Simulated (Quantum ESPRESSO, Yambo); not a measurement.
Related calculations, starting from ZrSe2 (1T monolayer).

The cell holds 3 atoms: 1 Zr and 2 Se. Cell: a = 3.808 Å, b = 3.808 Å, c = 16.000 Å, α = 90.0°, β = 90.0°, γ = 120.0°. Vacuum lies along c.

```
Zr Se
1.0
     3.80823    0.00000    0.00000
    -1.90412    3.29803    0.00000
     0.00000    0.00000   16.00000
Zr Se
1 2
Direct
  0.00000 0.00000 0.50000
  0.33333 0.66667 0.59854
  0.66667 0.33333 0.40146
```

The structure was relaxed with PBE. The runs that relaxed it are not among those shown.

Binding of the lowest exciton below the direct gap on several meshes. Program: Yambo 5.3.0.

```csv
run,100 / in-plane k points,binding (eV)
18×18×1,0.3086,0.486
15×15×1,0.4444,0.520
9×9×1,1.235,0.645
6×6×1,2.778,0.713
```

**Question.** Fit the values against 100 / in-plane k points by a straight line and predict the withheld run, 12×12×1 (100 / in-plane k points = 0.6944). How good is the prediction?

Least squares: the means are x = 1.191 and y = 0.591 eV; Σ(x − x̄)(y − ȳ) = 0.3414 and Σ(x − x̄)² = 3.856, so the slope is 0.08855.

binding: 0.485 +0.0885 x eV, with an r.m.s. residual of 0.030 eV. It predicts 0.547 eV; the run gave 0.572 eV, a miss of +0.025 eV, 11 % of the range of the series. The form holds roughly.

With all rows in place the slope between neighbours lies between +0.04395 and +0.2491, so the series is no line and its intercept is not to be trusted; the two rows nearest to it give 0.409 eV.

Limits: not at the basis limit; no spin-orbit coupling.

Measured cost of this study's runs, whether or not they are used above (PBE, ZrSe2, 3 atoms, cutoff 104 Ry), on shared hosts:

| program | run | k-mesh | bands | hardware | wall time |
| --- | --- | --- | --- | --- | --- |
| Quantum ESPRESSO's pw.x | SCF | 9×9×1 | – | 8 MPI ranks of AMD EPYC 7R43 (Zen 3) | 58 s |
| Quantum ESPRESSO's pw.x | states at fixed density | 9×9×1 | 53 | 8 MPI ranks of AMD EPYC 7R43 (Zen 3) | 14 s |
| Quantum ESPRESSO's pw.x | states at fixed density | 12×12×1 | 53 | 8 MPI ranks of AMD EPYC 7R43 (Zen 3) | 25 s |
| Quantum ESPRESSO's pw.x | states at fixed density | 15×15×1 | 53 | 8 MPI ranks of AMD EPYC 7R43 (Zen 3) | 31 s |
| Quantum ESPRESSO's pw.x | states at fixed density | 18×18×1 | 53 | 8 MPI ranks of AMD EPYC 7R43 (Zen 3) | 35 s |

Each time is that of one step. Some steps read the files of earlier runs, which need not all be listed here.

[Paths, hosts, dates, memory and timing lines, banners, echoed tables and standing remarks are left out of the program output.]

[Logs are printed without paths, hosts, clocks, repeated set-up lines and the standing remarks that a program may print on its own settings, such as how far it seeks lower states.]

[Runs of the session that timed out or met a known fault of the program may be left out.]

[Hosts, paths, dates, database ids (printed as entryN), source tags and the programs' standing remarks are cut or masked in the printed files.]

[This study's Quantum ESPRESSO runs used version 7.5.]
